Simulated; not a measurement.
## BeCd (hypothetical): pressure against volume, fitted and tested on a withheld row

System: BeCd (hypothetical), 1 Be and 1 Cd in the cell, space group Pm-3m. From the study “BeCd (hypothetical, Pm-3m): a volume series of phonon spectra”.

Method: DFT PBE, scalar-relativistic, plane waves, PAW. Settings shared by all rows: cutoff 420 eV, 16×16×16 k-mesh, Methfessel-Paxton occupations, smearing width 0.2 eV. Imaginary modes appear at V/V0 = 0.97, 0.985, 1, 1.015, 1.03 and 1.05, so too few stable volumes remain for a free-energy fit. In a metal soft modes also hang on the k-mesh and the smearing, which were not converged here.

Each row is one run; the cell is scaled evenly and the fractional positions agree within 0.0002.

Computed values, one withheld (times on 4 threads of Arm Neoverse V1, shared host):

```
volume (Å³/atom)  pressure (GPa)   time
          14.552           2.394  1.1 s
          14.777               ?  1.1 s
          15.227          -1.064  1.1 s
          15.452          -2.045  1.5 s
          15.752          -3.242  1.6 s
```

**Question.** What pressure should the row at volume = 14.777 Å³/atom hold? Fit a suitable law to the other rows.

**Law.** The bulk modulus is B = −dP/d ln V, and it changes with volume, so the pressure is fitted as a parabola in u = ln(V/15.227). In symbols, P = c0 + c1 u + c2 u², with pressure in GPa.

**Fit.** Least squares on 4 rows gives c0 = -1.0621, c1 = -69.39 and c2 = 150.612.

```
volume (Å³/atom)          u  computed      fit  computed − fit
          14.552  -0.045342     2.394   2.3938          0.0002
          15.227          0    -1.064  -1.0621         -0.0019
          15.452   0.014668    -2.045  -2.0475          0.0025
          15.752   0.033897    -3.242  -3.2412         -0.0008
```

At V = 15.227, where u = 0, the slope gives B = −dP/d ln V = 69.4 GPa. The fit crosses zero pressure at u = -0.0148, V = 15 Å³/atom.

**Prediction.** At volume = 14.777 Å³/atom, u = -0.029998, so the law predicts 1.1550 GPa. The computed value is 1.147 GPa, 0.0080 below the prediction (0.7 % of it). The row lies between fitted rows, so this is an interpolation.

[Logs are printed without paths, hosts, clocks, repeated set-up lines and the standing remarks that a program may print on its own settings, such as how far it seeks lower states.]

[Hosts, paths, dates, database ids (printed as entryN), source tags and the programs' standing remarks are cut or masked in the printed files.]

[A step with changed settings may run another functional than the one named; its input shows which.]
